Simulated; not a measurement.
## SiSnW in the AlB2 type: lattice stability ahead of a resistivity run

Question: is the lattice of SiSnW in the AlB2 type stable, and if so, what are its coupling constant and resistivity?

Method: DFT PBEsol, scalar-relativistic, plane waves, PAW; PAW set soft_1.

The structure was built from a prototype and need not be the compound's stable phase.

## (1) Set-up

It takes space group P-6m2 (No. 187, hexagonal). Conventional cell: a = 4.102 Å, b = 4.102 Å, c = 4.307 Å, α = 90.00°, β = 90.00°, γ = 120.00°. W has 6 Si at 3.20 Å and 6 Sn at 3.20 Å nearest. Si has 3 Sn at 2.37 Å and 6 W at 3.20 Å nearest. Nearest to Sn lie 3 Si at 2.37 Å and 6 W at 3.20 Å. Farther neighbours are not listed.

As a file:

```cif
data_structure
_symmetry_space_group_name_H-M 'P-6m2'
_symmetry_Int_Tables_number 187
_cell_length_a 4.1023
_cell_length_b 4.1023
_cell_length_c 4.3074
_cell_angle_alpha 90.000
_cell_angle_beta 90.000
_cell_angle_gamma 120.000
_cell_volume 62.78
loop_
_atom_site_label
_atom_site_type_symbol
_atom_site_symmetry_multiplicity
_atom_site_Wyckoff_symbol
_atom_site_fract_x
_atom_site_fract_y
_atom_site_fract_z
_atom_site_occupancy
W1 W 1 a 0.00000 0.00000 0.00000 1
Si1 Si 1 d 0.33333 0.66667 0.50000 1
Sn1 Sn 1 f 0.66667 0.33333 0.50000 1
```

## (2) Relaxation

The structure is brought to rest under this functional.

File input.yaml:

```yaml
crystal:
  lattice:
    - [4.1023, 0.0, 0.0]
    - [-2.05115, 3.5527, 0.0]
    - [0.0, 0.0, 4.30742]
  atoms:
    - { symbol: W, position: [0.0, 0.0, 0.0] }
    - { symbol: Si, position: [0.33333333, 0.66666667, 0.5] }
    - { symbol: Sn, position: [0.66666667, 0.33333333, 0.5] }
kpoints:
  mp_grid: { grid: [9, 9, 8] }
hamiltonian:
  xc: pbesol
  pseudopotentials: { kind: paw, paw: { folder: soft_1 }, xc_functional: pbe }
scf:
  occupations: { method: gaussian, width: 0.1 }
output:
  forces: true
  stress: true
  eigenvalues: true
relax:
  adjacent_minimum: "off"
  f_tol: 0.005
  max_steps: 80
  cell: { stress_tol: 0.05 }
```

On the command line:

```bash
dft run input.yaml --threads 4 --pin off --max-ram 12288MiB --backend cpu --events-out ev --progress --plain --runs-dir out
```

Numbers of over 12 decimals in the logs are rounded to 6 here.

The log of the run:

```text
Engine: dft, aarch64-unknown-linux-gnu
Pseudopotentials: kind: paw
Pseudopotential: W, paw, valence charge 14, recommended cutoff 420 eV (normal), soft_1/W.paw
Pseudopotential: Si, paw, valence charge 4, recommended cutoff 420 eV (normal), soft_1/Si.paw
Pseudopotential: Sn, paw, valence charge 14, recommended cutoff 420 eV (normal), soft_1/Sn.paw
Functional definition: PBEsol
  exchange = pbesol_x
  correlation = pbesol_c
Crystal: 3 atoms, lattice volume = 62.777 Å³
Basis set: ecut = 420 eV, 1203 PW (Γ), exchange–correlation on 60×60×60 points (8 copies of the dense FFT grid, shifted against one another)
Bands: 20, of which v1, the nominal top of the filled ones, is band 16 counted from 1 (15 counted from 0)
Symmetry: 12 space group operations
Space group: P-6m2 (ITA 187), of the structure as read, at distance tolerance 4.0e-5 Å
k-points: 60 of 648 (time reversal used)
Non-local potential: W, projectors of the file, l = 0: 3, l = 1: 2, l = 2: 2, l = 3: 1
Non-local potential: Si, projectors of the file, l = 0: 2, l = 1: 2, l = 2: 1
Non-local potential: Sn, projectors of the file, l = 0: 2, l = 1: 2, l = 2: 2, l = 3: 1
PAW form: soft (Blöchl's): semilocal exchange-correlation on the pseudo side does not see the compensation charge
PAW frozen core: W, regenerated for the run's functional, and the local potential with it (the file was generated under x = pbe(κ = 0.804, μ = 0.219515), c = pbe(β = 0.066725))
PAW frozen core: Si, regenerated for the run's functional, and the local potential with it (the file was generated under x = pbe(κ = 0.804, μ = 0.219515), c = pbe(β = 0.066725))
PAW frozen core: Sn, regenerated for the run's functional, and the local potential with it (the file was generated under x = pbe(κ = 0.804, μ = 0.219515), c = pbe(β = 0.066725))
PAW one-centre angular grid: W, 590 points (default); XC on 64 Gauss nodes
PAW one-centre angular grid: Si, 110 points (default); XC on 64 Gauss nodes
PAW one-centre angular grid: Sn, 590 points (default); XC on 64 Gauss nodes
Initial density: superposition of atomic densities (chi_scale 0.1, normalization cell, long waves kept (reshape's long-wave potential 0.00 eV rms))
Initial wavefunctions: pseudopotential atomic-orbital guess
Functional: x = pbesol(κ = 0.804, μ = 0.123457), c = pbesol(β = 0.046)
SCF iter   1: F=—  HF=-16824.014795 eV  |F-HF|=—  |Δ(HF+E_count)|=         —  Δρ=6.72e-2  dr2=7.54e0  ethr=3.10e-3  ⟨swp⟩=6.3  Hψ=6632  notcnv=0
preconditioner: auto → Kerker (q_TF=auto, 2.438 Å⁻¹)  [metal: Δε(μ)=0.003 eV  Ē_g=6.011 eV  σ=0.100 eV  W_gap=0.02  n_scr=20 (ndim 8)  ℏωp=17.5 eV  f_vac=0.000  D(μ)=2.81/eV (n_scr^D=20)]
SCF iter   2: F=—  HF=-16822.804803 eV  |F-HF|=—  |Δ(HF+E_count)|=    1.21e0  Δρ=1.80e-2  dr2=2.51e-1  ethr=3.10e-3  ⟨swp⟩=3.2  Hψ=2503  notcnv=0  defer=2
SCF iter   3: F=—  HF=-16822.758179 eV  |F-HF|=—  |Δ(HF+E_count)|=   4.66e-2  Δρ=9.25e-3  dr2=4.80e-2  ethr=7.86e-4  ⟨swp⟩=1.8  Hψ=1526  notcnv=0  defer=2
SCF iter   4: F=—  HF=-16822.746133 eV  |F-HF|=—  |Δ(HF+E_count)|=   1.20e-2  Δρ=2.01e-3  dr2=4.02e-3  ethr=1.50e-4  ⟨swp⟩=2.1  Hψ=1594  notcnv=0  defer=2
SCF iter   5: F=—  HF=-16822.745193 eV  |F-HF|=—  |Δ(HF+E_count)|=   9.41e-4  Δρ=5.66e-4  dr2=2.25e-4  ethr=1.26e-5  ⟨swp⟩=2.2  Hψ=1629  notcnv=0  defer=1
SCF iter   6: F=—  HF=-16822.745149 eV  |F-HF|=—  |Δ(HF+E_count)|=   4.36e-5  Δρ=1.39e-4  dr2=1.76e-5  ethr=7.03e-7  ⟨swp⟩=2.3  Hψ=1770  notcnv=0  defer=1
SCF iter   7: F=—  HF=-16822.745138 eV  |F-HF|=—  |Δ(HF+E_count)|=   1.14e-5  Δρ=4.33e-5  dr2=1.06e-6  ethr=5.50e-8  ⟨swp⟩=2.0  Hψ=1883  notcnv=0  defer=1
SCF iter   8: F=-16822.745137 eV  HF=-16822.745137 eV  |F-HF|=3.74e-8  |Δ(HF+E_count)|=   3.53e-7  Δρ=9.31e-6  dr2=6.57e-8  ethr=3.13e-10  ⟨swp⟩=7.1  Hψ=5917  notcnv=0
SCF 1 converged in 8 iterations: F = -16822.745137 eV  dr2 = 6.57e-8
  greatest PAW one-centre occupation: 0.999 electrons in one spin orbital (limit 2), on the W atom at site 0 (counted from 0), in its partial waves of l = 0
relax step   1: F+E_penalty+E_count = -16822.74513736 eV  Δ(F+E_penalty+E_count) = +0.000e0 eV  max|allowed force component| = 2.005e-17 eV/Å  Δτ_max = 0.0000 Å  P = -2.859 GPa  Ω = 62.777 Å³  (8 SCF iters, dr2 threshold 1.00e-7 eV, accepted)
Crystal: 3 atoms, lattice volume = 61.072 Å³
Basis set: ecut = 420 eV, 1183 PW (Γ), exchange–correlation on 60×60×60 points (8 copies of the dense FFT grid, shifted against one another)
Initial density: handed on by an earlier stage of this run
Initial wavefunctions: those handed on with the density
iter 1 solved again at ethr=1.70e-4 eV; its pass at ethr=3.10e-3 eV (dr2=5.45e-2 eV) is discarded
SCF iter   1: F=—  HF=-16823.229696 eV  |F-HF|=—  |Δ(HF+E_count)|=         —  Δρ=9.98e-3  dr2=5.27e-2  ethr=1.70e-4  ⟨swp⟩=1.0  Hψ=7171  notcnv=0
preconditioner: auto → Kerker (q_TF=auto, 2.450 Å⁻¹)  [metal: Δε(μ)=0.016 eV  Ē_g=12.859 eV  σ=0.100 eV  W_gap=0.09  n_scr=20 (ndim 8)  ℏωp=23.3 eV  f_vac=0.000  D(μ)=5.09/eV (n_scr^D=70)]
SCF iter   2: F=—  HF=-16823.219548 eV  |F-HF|=—  |Δ(HF+E_count)|=   1.01e-2  Δρ=3.77e-3  dr2=7.46e-3  ethr=1.65e-4  ⟨swp⟩=1.1  Hψ=1204  notcnv=0
SCF iter   3: F=—  HF=-16823.218334 eV  |F-HF|=—  |Δ(HF+E_count)|=   1.21e-3  Δρ=9.41e-4  dr2=3.75e-4  ethr=2.33e-5  ⟨swp⟩=1.6  Hψ=1254  notcnv=0
SCF iter   4: F=—  HF=-16823.218321 eV  |F-HF|=—  |Δ(HF+E_count)|=   1.24e-5  Δρ=1.25e-4  dr2=7.75e-6  ethr=1.17e-6  ⟨swp⟩=2.2  Hψ=1656  notcnv=0
SCF iter   5: F=—  HF=-16823.218328 eV  |F-HF|=—  |Δ(HF+E_count)|=   6.34e-6  Δρ=3.09e-5  dr2=5.89e-7  ethr=2.42e-8  ⟨swp⟩=2.9  Hψ=2245  notcnv=0
SCF iter   6: F=-16823.218327 eV  HF=-16823.218327 eV  |F-HF|=3.63e-8  |Δ(HF+E_count)|=   9.44e-8  Δρ=8.08e-6  dr2=4.13e-8  ethr=9.37e-10  ⟨swp⟩=6.7  Hψ=5407  notcnv=0
SCF 2 converged in 6 iterations: F = -16823.218327 eV  dr2 = 4.13e-8
relax step   2: F+E_penalty+E_count = -16823.21832738 eV  Δ(F+E_penalty+E_count) = -4.732e-1 eV  max|allowed force component| = 2.390e-17 eV/Å  Δτ_max = 0.0000 Å  P = -2.959 GPa  Ω = 61.072 Å³  energy of the carried Pulay correction = +2.037e-4 eV  (6 SCF iters, dr2 threshold 3.00e-7 eV, accepted)
Crystal: 3 atoms, lattice volume = 59.445 Å³
Basis set: ecut = 420 eV, 1159 PW (Γ), exchange–correlation on 60×60×60 points (8 copies of the dense FFT grid, shifted against one another)
iter 1 solved again at ethr=1.80e-4 eV; its pass at ethr=3.10e-3 eV (dr2=5.78e-2 eV) is discarded
SCF iter   1: F=—  HF=-16823.774625 eV  |F-HF|=—  |Δ(HF+E_count)|=         —  Δρ=9.07e-3  dr2=5.68e-2  ethr=1.80e-4  ⟨swp⟩=1.0  Hψ=7212  notcnv=0
[...]
relax step   8: F+E_penalty+E_count = -16826.42510388 eV  Δ(F+E_penalty+E_count) = -4.433e-1 eV  max|allowed force component| = 7.710e-17 eV/Å  Δτ_max = 0.0000 Å  P = +4.333 GPa  Ω = 49.656 Å³  energy of the carried Pulay correction = +1.732e-3 eV  (6 SCF iters, dr2 threshold 3.00e-7 eV, accepted)
relax step   9: F+E_penalty+E_count = -16826.64644417 eV  Δ(F+E_penalty+E_count) = -2.213e-1 eV  max|allowed force component| = 1.357e-16 eV/Å  Δτ_max = 0.0000 Å  P = +1.129 GPa  Ω = 51.260 Å³  energy of the carried Pulay correction = +1.493e-3 eV  (6 SCF iters, dr2 threshold 3.00e-7 eV, accepted)
relax step  10: F+E_penalty+E_count = -16826.64370295 eV  Δ(F+E_penalty+E_count) = +2.741e-3 eV  max|allowed force component| = 2.436e-16 eV/Å  Δτ_max = 0.0000 Å  P = -2.273 GPa  Ω = 52.287 Å³  energy of the carried Pulay correction = +1.346e-3 eV  (6 SCF iters, dr2 threshold 3.00e-7 eV, rejected (line search))
relax step  11: F+E_penalty+E_count = -16826.65430704 eV  Δ(F+E_penalty+E_count) = -7.863e-3 eV  max|allowed force component| = 4.163e-17 eV/Å  Δτ_max = 0.0000 Å  P = +0.339 GPa  Ω = 51.401 Å³  energy of the carried Pulay correction = +1.473e-3 eV  (7 SCF iters, accepted)
relax step  12: F+E_penalty+E_count = -16826.65461398 eV  Δ(F+E_penalty+E_count) = -3.069e-4 eV  max|allowed force component| = 7.401e-17 eV/Å  Δτ_max = 0.0000 Å  P = -0.222 GPa  Ω = 51.620 Å³  energy of the carried Pulay correction = +1.441e-3 eV  (6 SCF iters, dr2 threshold 3.00e-7 eV, accepted)
relax step  13: F+E_penalty+E_count = -16826.65468328 eV  Δ(F+E_penalty+E_count) = -6.929e-5 eV  max|allowed force component| = 6.650e-17 eV/Å  Δτ_max = 0.0000 Å  P = -0.001 GPa  Ω = 51.540 Å³  energy of the carried Pulay correction = +1.453e-3 eV  (6 SCF iters, dr2 threshold 1.44e-7 eV, accepted)
relax step  14: F+E_penalty+E_count = -16826.65766414 eV  Δ(F+E_penalty+E_count) = -2.981e-3 eV  max|allowed force component| = 6.650e-17 eV/Å  Δτ_max = 0.0000 Å  P = +0.099 GPa  Ω = 51.540 Å³  stress off target by 1.53e-1 GPa  SCF on the basis re-selected at this cell (its energy is not comparable with the rows above)  (6 SCF iters)
relax step  15: F+E_penalty+E_count = -16826.65767928 eV  Δ(F+E_penalty+E_count) = -1.514e-5 eV  max|allowed force component| = 3.238e-16 eV/Å  Δτ_max = 0.0000 Å  P = +0.002 GPa  Ω = 51.579 Å³  energy of the carried Pulay correction = -6.322e-6 eV  (6 SCF iters, dr2 threshold 5.86e-8 eV, accepted)
iter 1 solved again at ethr=6.52e-8 eV; its pass at ethr=3.10e-3 eV (dr2=2.09e-5 eV) is discarded
SCF iter   1: F=—  HF=-16826.657675 eV  |F-HF|=—  |Δ(HF+E_count)|=         —  Δρ=1.34e-6  dr2=2.53e-10  ethr=6.52e-8  ⟨swp⟩=3.2  Hψ=9641  notcnv=0
eigensolver tolerance schedule: the retry pair's looser diagonalisation over-reported the residual by 82671.37 of it (diagonalisation noise at an unbounded share of the residual, at the tolerance the schedule requests for it); recorded, not acted on — ethr = c·dr2/N_el stays at c = 1.0e-1
SCF iter   2: F=—  HF=-16826.657687 eV  |F-HF|=—  |Δ(HF+E_count)|=   1.15e-5  Δρ=6.92e-7  dr2=1.10e-10  ethr=1.00e-12  ⟨swp⟩=3.9  Hψ=2831  notcnv=0
iter 3 did not close the SCF: its close was put off for the readings that it lacked (scf_convergence_deferred on its scf_iter line)
SCF iter   3: F=-16826.657687 eV  HF=-16826.657687 eV  |F-HF|=0.00e0  |Δ(HF+E_count)|=  3.64e-12  Δρ=3.63e-7  dr2=1.67e-11  ethr=1.00e-12  ⟨swp⟩=1.0  Hψ=1200  notcnv=0
iter 4 did not close the SCF: its close was put off for the readings that it lacked (scf_convergence_deferred on its scf_iter line)
SCF iter   4: F=-16826.657687 eV  HF=-16826.657687 eV  |F-HF|=0.00e0  |Δ(HF+E_count)|=    0.00e0  Δρ=3.53e-8  dr2=1.25e-12  ethr=1.00e-12  ⟨swp⟩=1.0  Hψ=1200  notcnv=0
iter 5 did not close the SCF: its close was put off for the readings that it lacked (scf_convergence_deferred on its scf_iter line)
SCF iter   5: F=-16826.657687 eV  HF=-16826.657687 eV  |F-HF|=0.00e0  |Δ(HF+E_count)|=    0.00e0  Δρ=1.63e-8  dr2=2.51e-13  ethr=1.00e-12  ⟨swp⟩=1.0  Hψ=1200  notcnv=0
iter 6 did not close the SCF: its close was put off for the readings that it lacked (scf_convergence_deferred on its scf_iter line)
SCF iter   6: F=-16826.657687 eV  HF=-16826.657687 eV  |F-HF|=3.64e-12  |Δ(HF+E_count)|=  7.28e-12  Δρ=8.33e-9  dr2=5.29e-14  ethr=1.00e-12  ⟨swp⟩=1.0  Hψ=1200  notcnv=0
SCF iter   7: F=-16826.657687 eV  HF=-16826.657687 eV  |F-HF|=3.64e-12  |Δ(HF+E_count)|=  3.64e-12  Δρ=1.89e-9  dr2=1.15e-15  ethr=1.00e-12  ⟨swp⟩=3.0  Hψ=4012  notcnv=0
SCF 16 converged in 7 iterations: F = -16826.657687 eV  dr2 = 1.15e-15
relax step  16: F+E_penalty+E_count = -16826.65768691 eV  Δ(F+E_penalty+E_count) = -7.628e-6 eV  max|allowed force component| = 3.130e-16 eV/Å  Δτ_max = 0.0000 Å  P = +0.002 GPa  Ω = 51.579 Å³  stress off target by 2.52e-3 GPa  SCF on the basis re-selected at this cell (its energy is not comparable with the rows above)  (7 SCF iters)
basis re-selected at this cell: Δ(F+E_penalty+E_count) = -7.628e-6 eV, ΔP = +0.000 GPa vs the last step (what re-selecting the basis moved, of the pressure what is left beyond the Pulay correction that the steps carried, after the strain that the cell walked since its last selection, with what the two solves' SCF thresholds leave and, on support functions, any second-order correction that the steps lacked; it is no m [...]
SCF converged after 7 iterations
Free energy (F): -16826.657687 eV
Harris-Foulkes:  -16826.657687 eV  (|F-HF|=3.64e-12)
Internal energy: -16826.645697 eV  (E = F + TS)
E sigma→0 (E₀):  -16826.651692 eV
Entropy (-TS):   -0.011990 eV (-3.997 meV/atom)
Fermi energy:    16.233439 eV
--- Per-component energies (eV) ---
  E_band       = -146.257005
  E_kinetic    = 633.876902
  E_local      = -1768.682266  (includes V_loc(G=0)·N_el)
  E_nonlocal   = 147.868605
  E_hartree    = 845.968580
  E_xc         = -447.876226
  E_vxc        = -361.232967  (∫ρ·V_xc dr)
  E_paw        = -13245.207740  (= ΣΔE_a)
  E_vpaw       = -490.024917  (= ΣTr[D̂ρ^β])
  E_aug_tail   = 0.000477  (compensation charges beyond the density's cutoff)
  E_ewald      = -2993.132288
  E_core_change = 0.538258  (= ΣΔE_core)
  E_smearing   = -0.011990  (= −TS)
  E_closure    = 0.000000  (closes the sum)
  Σ components = -16826.657687   (vs F -16826.657687, Δ=0.00e0)
--- Forces (eV/Å), atoms counted from 1 ---
  atom   1  W      0.00000000    -0.00000000     0.00000000
  atom   2  Si    -0.00000000    -0.00000000     0.00000000
  atom   3  Sn     0.00000000     0.00000000    -0.00000000
  max |Σ_I F_I| component: 1.06e-16 eV/Å
--- Stress (GPa, compression-positive) ---
        0.002518       0.000000       0.000000
        0.000000       0.002518      -0.000000
        0.000000      -0.000000      -0.000195
  P = ⅓ Tr σ = 0.0016 GPa (0.016 kbar)
--- Band table (eV; the first three rows and the last of 60) ---
  k-point 0: bands = [... 12 lower, 10.5436, 11.9032, 14.9399, 14.9399, 18.2095, 18.2095, 19.1456, 19.1456]
  k-point 1: bands = [... 12 lower, 10.8402, 12.6305, 14.5084, 14.5084, 18.4464, 18.4464, 18.6011, 19.0507]
  k-point 2: bands = [... 12 lower, 11.7579, 13.5546, 13.5546, 13.6508, 16.6062, 18.4422, 18.4422, 19.3211]
  k-point 59: bands = [... 12 lower, 11.4860, 12.9103, 14.5319, 15.2803, 15.7105, 16.6599, 16.7529, 20.7250]
--- Relaxed structure (14 steps of the walk, 13 accepted, 2 SCFs on fresh bases) ---
  F+E_penalty+E_count = -16826.65768691 eV   max|allowed force component| = 3.130e-16 eV/Å   (the final SCF, on the basis selected at the relaxed cell)
  cell:  # Å, volume = 51.5785 Å³
    - [4.690438, 0, 0]
    - [-2.345219, 4.062039, -1.4998060008229586e-17]
    - [0, -1.8184192271296273e-17, 2.707145]
  atoms:
    - { symbol: W, position: [0, 0, 0] }
    - { symbol: Si, position: [0.333333, 0.666667, 0.5] }
    - { symbol: Sn, position: [0.666667, 0.333333, 0.5] }
```

Wall time 34 s (4 threads of Arm Neoverse V1, shared host); peak memory 0.46 GiB.

The steps of the relaxation:

| step | energy less that of the first step (eV) | largest force component (eV/Å) | pressure (GPa) | volume (Å³) |
| --- | --- | --- | --- | --- |
| 1 | 0.0000 | 0.0000 | -2.86 | 62.78 |
| 2 | -0.4732 | 0.0000 | -2.96 | 61.07 |
| 3 | -1.0177 | 0.0000 | -3.64 | 59.45 |
| 4 | -1.6137 | 0.0000 | -3.78 | 57.44 |
| 5 | -2.1915 | 0.0000 | -3.26 | 55.36 |
| 6 | -2.7238 | 0.0000 | -1.17 | 53.09 |
| 7 | -3.2367 | 0.0000 | 0.53 | 51.33 |
| 8 | -3.6800 | 0.0000 | 4.33 | 49.66 |
| 9 | -3.9013 | 0.0000 | 1.13 | 51.26 |
| 10 | -3.8986 | 0.0000 | -2.27 | 52.29 |
| 11 | -3.9092 | 0.0000 | 0.34 | 51.40 |
| 12 | -3.9095 | 0.0000 | -0.22 | 51.62 |
| 13 | -3.9095 | 0.0000 | 0.00 | 51.54 |
| 14* | -3.9125 | 0.0000 | 0.10 | 51.54 |
| 15 | -3.9125 | 0.0000 | 0.00 | 51.58 |
| 16* | -3.9125 | 0.0000 | 0.00 | 51.58 |

Relaxation steps marked * repeat the geometry before them on a plane-wave basis chosen anew for their cell, so energy and pressure can jump there. Relaxation step 10 was tried and not accepted.

The run keeps the 12 symmetry operations that it works with, so distortions that break them were not tested.

```csv
cell as run,before,after,change
a (Å),4.102,4.690,+14.3 %
b (Å),4.102,4.690,+14.3 %
c (Å),4.307,2.707,-37.2 %
volume (Å³/atom),20.93,17.19,-17.8 %
```

Final coordinates:

```
W Si Sn
1.0
     4.69044    0.00000    0.00000
    -2.34522    4.06204    0.00000
     0.00000    0.00000    2.70714
W Si Sn
1 1 1
Cartesian
  0.0000 0.0000 0.0000
  0.0000 2.7080 1.3536
  2.3452 1.3540 1.3536
```

This step gave:

| Property | Result |
| --- | --- |
| pressure | 0.001614 GPa |
| volume per atom | 17.19 Å³/atom |
| metallic on mesh | yes |
| gap on the k-mesh | 0 eV |

The largest force is now zero by symmetry and the largest stress component 0.0025 GPa.

## (3) Relaxing cell and atoms

The relaxation is repeated from the new cell as a check.

input.yaml, the sections that differ from step 2:

```yaml
crystal:
  lattice:
    - [4.6904383041, 0.0, 0.0]
    - [-2.3452191521, 4.0620387263, 0.0]
    - [0.0, 0.0, 2.7071449682]
  atoms:
    - { symbol: W, position: [0.0, 0.0, 0.0] }
    - { symbol: Si, position: [0.3333333333, 0.6666666667, 0.5] }
    - { symbol: Sn, position: [0.6666666667, 0.3333333333, 0.5] }
kpoints:
  mp_grid: { grid: [9, 9, 12] }
# hamiltonian, scf, output, relax: as in step 2
```

The log of the run:

```text
[the first part of the log is left out]
  E_paw        = -13245.321103  (= ΣΔE_a)
  E_vpaw       = -490.182054  (= ΣTr[D̂ρ^β])
  E_aug_tail   = 0.000481  (compensation charges beyond the density's cutoff)
  E_ewald      = -3000.136015
  E_core_change = 0.538258  (= ΣΔE_core)
  E_smearing   = -0.008220  (= −TS)
  E_closure    = -0.000000  (closes the sum)
  Σ components = -16826.678065   (vs F -16826.678065, Δ=0.00e0)
[...]
--- Stress (GPa, compression-positive) ---
       -0.000646      -0.000000       0.000000
        0.000000      -0.000646       0.000000
        0.000000       0.000000      -0.000635
  P = ⅓ Tr σ = -0.0006 GPa (-0.006 kbar)
--- Band table (eV; the first three rows and the last of 84) ---
[...]
--- Relaxed structure (5 steps of the walk, 4 accepted, 1 SCFs on fresh bases) ---
[...]
cell:  # Å, volume = 51.2718 Å³
    - [4.674542, 2.8769661169315518e-11, 0.0]
    - [-2.337271, 4.048273, 0.0]
    - [0.0, 0.0, 2.709376]
  atoms:
    - { symbol: W, position: [0, 0, 0.0] }
    - { symbol: Si, position: [0.333333, 0.666667, 0.5] }
    - { symbol: Sn, position: [0.666667, 0.333333, 0.5] }
```

It took 16 s on 4 threads; peak memory 0.46 GiB.

Step by step:

```
step  energy less that of the first step (eV)  largest force component (eV/Å)  pressure (GPa)  volume (Å³)
   1                                   0.0000                          0.0000           -0.72        51.58
   2                                   0.0002                          0.0000            1.05        50.88
   3                                  -0.0012                          0.0000           -0.10        51.30
   4                                  -0.0012                          0.0000            0.10        51.24
   5                                  -0.0012                          0.0000            0.00        51.27
   6                                  -0.0011                          0.0000            0.00        51.27
```

The log counts 1 steps on a newly chosen plane-wave basis, not all of them marked here; energy and pressure can jump at such steps. Relaxation step 2 was tried and not accepted.

| conventional cell, symmetrised | before | after | change |
| --- | --- | --- | --- |
| a (Å) | 4.690 | 4.675 | -0.3 % |
| b (Å) | 4.690 | 4.675 | -0.3 % |
| c (Å) | 2.707 | 2.709 | +0.1 % |
| volume (Å³/atom) | 17.19 | 17.09 | -0.6 % |

The relaxed structure:

```xyz
3
Lattice="4.6745 0.0000 0.0000 -2.3373 4.0483 0.0000 0.0000 0.0000 2.7094" Properties=species:S:1:pos:R:3 pbc="T T T"
W     0.0000    0.0000    0.0000
Si    0.0000    2.6988    1.3547
Sn    2.3373    1.3494    1.3547
```

Numbers from this step:

```yaml
pressure: -6.42e-4 GPa
volume_per_atom: 17.09 Å³/atom
```

The largest force is now zero by symmetry and the largest stress component 6.5e-4 GPa.

[end of part 1 of 3]

[Logs are printed without paths, hosts, clocks, repeated set-up lines and the standing remarks that a program may print on its own settings, such as how far it seeks lower states.]

[Hosts, paths, dates, database ids (printed as entryN), source tags and the programs' standing remarks are cut or masked in the printed files.]
